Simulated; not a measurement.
**Band gap of AlGaP2 (zincblende [001] superlattice) (P-4m2) from density functionals to GW**

Wanted: a ladder of band gaps for AlGaP2 (zincblende [001] superlattice) (P-4m2), from density functionals to G0W0.

Calculated with an electronic-structure code; density functionals, hybrids and G0W0, plane waves, PAW.

Report form: the programs' logs are mostly left out.

The structure was built from a prototype and need not be the compound's stable phase.

## 1. Starting point

It takes space group P-4m2 (No. 115, tetragonal). Conventional cell: a = 3.831 Å, b = 3.831 Å, c = 10.812 Å, α = 90.00°, β = 90.00°, γ = 90.00°. Ga has 4 P at 2.34 Å nearest. Nearest to P lie 4 Ga at 2.34 Å. Nearest to P lie 2 Ga at 2.34 Å and 2 Al at 2.35 Å. Nearest to Al lie 4 P at 2.35 Å. Nearest to P lie 4 Al at 2.35 Å. It derives from GaP. Farther neighbours are not listed.

The structure was relaxed with LDA. The runs that relaxed it are not among those shown. The default PAW set here is soft_2. Its files were made with PBE.

## 2. LDA on the 6×6×2 mesh

Levels along a band path and on the mesh show where this functional puts the band edges.

This step: DFT, LDA, plane waves, PAW.

input.yaml reads:

```yaml
crystal:
  lattice:
    - [3.830688335, 0.0, 0.0]
    - [0.0, 3.8306877183, 0.0]
    - [0.0, 0.0, 10.8117219548]
  atoms:
    - { symbol: Ga, position: [0.0, 0.0, 0.063424215] }
    - { symbol: P, position: [0.5, 0.0, 0.1874828193] }
    - { symbol: Ga, position: [0.5, 0.5, 0.3115414395] }
    - { symbol: P, position: [0.0, 0.5, 0.4360864885] }
    - { symbol: Al, position: [0.0, 0.0, 0.5615949064] }
    - { symbol: P, position: [0.5, 0.0, 0.6874827662] }
    - { symbol: Al, position: [0.5, 0.5, 0.813370676] }
    - { symbol: P, position: [0.0, 0.5, 0.9388790931] }
kpoints:
  mp_grid: { grid: [6, 6, 2] }
  band_path:
    path:
      - [[0.0, 0.0, 0.0], [0.0, 0.5, 0.0], [0.5, 0.5, 0.0], [0.0, 0.0, 0.0], [0.0, 0.0, 0.5], [0.0, 0.5, 0.5], [0.5, 0.5, 0.5], [0.0, 0.0, 0.5]]
      - [[0.0, 0.5, 0.0], [0.0, 0.5, 0.5]]
      - [[0.5, 0.5, 0.0], [0.5, 0.5, 0.5]]
    npoints: 10
hamiltonian:
  xc: lda
scf:
  occupations: { method: fermi_dirac, width: 0.02 }
  n_extra_bands: 6
output:
  eigenvalues: true
  write_density: true
  write_potential: true
  elf: true
  volumetric_format: npy
```

Started as:

```sh
> dft run input.yaml --threads 3 --pin off --max-ram 92160MiB --backend cuda --events-out ev --progress --plain --runs-dir out --devices 1 --max-vram 13GiB  # rebuilt from the run's record
```

The job ended after 7.8 s (1 × NVIDIA H100 80GB HBM3 (shared by 6 runs) with 3 threads of AMD EPYC 7R13 (Zen 3), shared host; peak memory 0.94 GiB).

Numbers from this step:

- filled bands: 26
- gap: 1.374 eV
- valence top at: Γ
- conduction bottom at: M
- least direct gap: 1.393 eV

Over mesh and path the gap is 1.374 eV, from k = Γ to k = (0.500, 0.500, 0.000). The least direct gap found is 1.393 eV, at k = Γ.

## 3. LDA+SOC on the 6×6×2 mesh

This run has two-component orbitals with spin-orbit coupling.

This step: DFT, LDA with spin-orbit coupling, plane waves, PAW.

input.yaml, the sections that differ from step 2:

```yaml
kpoints:
  mp_grid: { grid: [6, 6, 2] }
  band_path:
    path:
      - [0.0, 0.0, 0.0]
      - [0.0, 0.5, 0.0]
      - [0.5, 0.5, 0.0]
      - [0.0, 0.0, 0.5]
      - [0.0, 0.5, 0.5]
      - [0.5, 0.5, 0.5]
    npoints: 1
scf:
  occupations: { method: fixed }
  n_extra_bands: 12
magnetization:
  noncollinear: true
  spin_orbit: true
output:
  eigenvalues: true
# crystal, hamiltonian: as in step 2
```

Elapsed: 5.3 s, on 1 × NVIDIA H100 80GB HBM3 (shared by 6 runs) with 3 threads; peak memory 0.99 GiB; 9.2 s of CPU time.

Numbers from this step:

```
gap                  : 1.348 eV
valence top at       : Γ
conduction bottom at : M
least direct gap     : 1.368 eV
```

Over mesh and listed points the gap is 1.348 eV, from k = Γ to k = (0.500, 0.500, 0.000). The least direct gap found is 1.368 eV, at k = Γ. LDA+SOC against LDA: 1.348 − 1.374 = −0.026 eV, with the same mesh, set of files (read in its fully relativistic form for the spin-orbit run) and cutoff, and both edges at the same k points. The spin-orbit run sees mesh and listed points alone, so its gap is an upper bound: the coupling can move an edge off these points, the more so as this crystal has no centre of inversion, and the change over the zone, its sign included where it is small, is not known.

## 4. HSE06 on the 4×4×2 mesh

HSE06 mixes in a quarter of exact exchange at short range.

This step: DFT, HSE06, plane waves, PAW.

input.yaml: that of step 3 with these lines changed.

```diff
@@ -15,3 +15,3 @@
 kpoints:
-  mp_grid: { grid: [6, 6, 2] }
+  mp_grid: { grid: [4, 4, 2] }
   band_path:
@@ -26,9 +26,6 @@
 hamiltonian:
-  xc: lda
+  xc: hse06
 scf:
   occupations: { method: fixed }
-  n_extra_bands: 12
-magnetization:
-  noncollinear: true
-  spin_orbit: true
+  n_extra_bands: 6
 output:
```

The job ended after 20 s (1 × NVIDIA H100 80GB HBM3 (shared by 6 runs) with 3 threads; peak memory 1.5 GiB; 25 s of CPU time).

Numbers from this step:

```yaml
gap: 2.164 eV
valence_top_at: Γ
conduction_bottom_at: M
least_direct_gap: 2.194 eV
exact_exchange_fraction: 0.25
```

Over mesh and listed points the gap is 2.164 eV, from k = Γ to k = (0.500, 0.500, 0.000). The least direct gap found is 2.194 eV, at k = Γ. HSE06 against LDA: 2.164 − 1.374 = +0.790 eV. The runs also differ in mesh (6×6×2 and 4×4×2), so how much of this comes from the functional alone is not known.

## 5. G0W0@LDA, 4×4×2 mesh, 473 empty bands, screening to 120 eV

G0W0 replaces the xc potential by a self-energy built once from the orbitals of the start. Levels are corrected in the window of bands that the input names, at points of the mesh.

This step: G0W0 on LDA, plane waves, PAW.

input.yaml: that of step 4 with these lines changed.

```diff
@@ -16,17 +16,11 @@
   mp_grid: { grid: [4, 4, 2] }
-  band_path:
-    path:
-      - [0.0, 0.0, 0.0]
-      - [0.0, 0.5, 0.0]
-      - [0.5, 0.5, 0.0]
-      - [0.0, 0.0, 0.5]
-      - [0.0, 0.5, 0.5]
-      - [0.5, 0.5, 0.5]
-    npoints: 1
 hamiltonian:
-  xc: hse06
+  xc: lda
 scf:
   occupations: { method: fixed }
-  n_extra_bands: 6
-output:
-  eigenvalues: true
+gw:
+  n_empty_bands: 473
+  ecut_chi: 120.0
+  qp_bands: [v2, c2]
+  qp_kpoints: band_edges
+  screening: { model: contour_deformation }
```

Elapsed: 28 s, on 1 × NVIDIA H100 80GB HBM3 (shared by 6 runs) with 3 threads; peak memory 1.9 GiB; 44 s of CPU time.

Numbers from this step:

```
bands summed                                    : 499
RPA ε∞ on this mesh (eigenvalues)               : 9.963, 11.90, 11.90
plane waves in the screening matrix             : 479
G0W0 gap over the corrected points              : 2.042 eV
k of the valence top                            : 0, 0, 0
k of the conduction bottom                      : -0.5, -0.5, 0
starting gap on the mesh                        : 1.361 eV
Z at the valence top                            : 0.7632
Z at the conduction bottom                      : 0.7908
least direct G0W0 gap over the corrected points : 2.076 eV
```

Over 9 of 12 irreducible mesh points the G0W0 gap is 2.042 eV, from k = Γ to k = (-0.500, -0.500, 0.000). The LDA gap of this run on the mesh is 1.361 eV. The two states that bound the G0W0 gap lie that far apart at the start, so the correction of the gap is 2.042 − 1.361 = +0.681 eV.

## 6. The ladder

Each gap is the least one over the points named; times are wall times on shared hosts, not benchmarks. A G0W0 time includes the run's own self-consistent start. Runs with listed points see these and the mesh alone, so an edge that moves elsewhere is missed. Rows marked * are further runs, not shown as steps, whose inputs differ from the G0W0 step on the same start in the columns given; solver thresholds can differ too. Symmetry makes (0.500, 0.500, 0.000) and (-0.500, -0.500, 0.000) one point.

| level | mesh | files, cutoff | bands summed, screening | points | gap (eV) | valence top | conduction bottom | least direct gap (eV) | time |
| --- | --- | --- | --- | --- | --- | --- | --- | --- | --- |
| LDA | 6×6×2 | soft_2 PAW, 420 eV | - | mesh and path | 1.374 | Γ | (0.500, 0.500, 0.000) | 1.393 | 7.8 s |
| LDA+SOC | 6×6×2 | soft_2 PAW, 420 eV | - | mesh and listed points | 1.348 | Γ | (0.500, 0.500, 0.000) | 1.368 | 5.3 s |
| HSE06 | 4×4×2 | soft_2 PAW, 420 eV | - | mesh and listed points | 2.164 | Γ | (0.500, 0.500, 0.000) | 2.194 | 20 s |
| G0W0@LDA* | 4×4×2 | soft_2 PAW, 420 eV | 145, 48 eV | 9 of 12 irreducible mesh points | 1.802 | Γ | (-0.500, -0.500, 0.000) | 1.828 | 11 s |
| G0W0@LDA | 4×4×2 | soft_2 PAW, 420 eV | 499, 120 eV | 9 of 12 irreducible mesh points | 2.042 | Γ | (-0.500, -0.500, 0.000) | 2.076 | 28 s |

## 7. Summary of results

```
LDA, over mesh and path                                           : 1.374 eV
LDA+SOC, over mesh and listed points                              : 1.348 eV
HSE06, over mesh and listed points                                : 2.164 eV
G0W0@LDA (499 bands, 4×4×2), over 9 of 12 irreducible mesh points : 2.042 eV
known limits                                                      : finite bands, screening cutoff and k mesh; no spin-orbit coupling in G0W0; d shells not analysed
```

What this shows: The rows run from 1.348 eV (LDA+SOC) to 2.164 eV (HSE06). They differ in mesh, bands and screening cutoff of G0W0 and the points over which the gap was sought as well as in level, so only pairs that share these are like for like. LDA+SOC against LDA: 1.348 − 1.374 = −0.026 eV, with the same mesh, set of files (read in its fully relativistic form for the spin-orbit run) and cutoff, and both edges at the same k points. The spin-orbit run sees mesh and listed points alone, so its gap is an upper bound: the coupling can move an edge off these points, the more so as this crystal has no centre of inversion, and the change over the zone, its sign included where it is small, is not known. G0W0@LDA (499 bands, 4×4×2) moves the gap of its own start on the mesh by 2.042 − 1.361 = +0.681 eV, between the same two levels. Both edges that LDA shows over mesh and path lie at k points where levels were corrected. Levels at other points were not corrected, so a lower G0W0 gap elsewhere in the zone is not ruled out. What spin-orbit coupling does to the G0W0 levels was not computed, so no sum with the G0W0 gap is formed. For G0W0@LDA: from 145 bands and 48 eV to 499 bands and 120 eV the gap moves by 2.042 − 1.802 = +0.240 eV; bands and screening cutoff rise together, so their parts are not told apart. Two runs can't test a law of convergence, so the limit is not known. The G0W0 runs are scalar-relativistic. One-shot GW is known to converge slowly in bands for compounds with shallow d shells. The cell holds Ga; the filling of the d shell and its place against the gap were not analysed here. No pair of G0W0 runs that differ in the mesh alone is shown (4×4×2 is a supercell whose nearest images lie 15 Å apart), so the error from the mesh is not known here. G0W0 is shown with one set of atomic data (soft_2 PAW), so the error from the files is not known here.

[Paths, hosts, dates, memory and timing lines, banners, echoed tables and standing remarks are left out of the program output.]

[Logs are printed without paths, hosts, clocks, repeated set-up lines and the standing remarks that a program may print on its own settings, such as how far it seeks lower states.]

[Runs of the session that timed out or met a known fault of the program may be left out.]

[Cells called generated may have been cut or substituted from an entry of the Crystallography Open Database or the Materials Project.]

[Hosts, paths, dates, database ids (printed as entryN), source tags and the programs' standing remarks are cut or masked in the printed files.]

[Where an RPA ε∞ is given, it is that of the G0W0 mesh and is not shown converged in it. Names of k-points follow the symmetry that the program found, which can be lower than the space group named. Band edges on a path are those of the sampled points; other points can move an edge, and change direct to indirect where valleys lie close.]

[Hybrid gaps are those of their k-mesh and are not shown converged in it.]
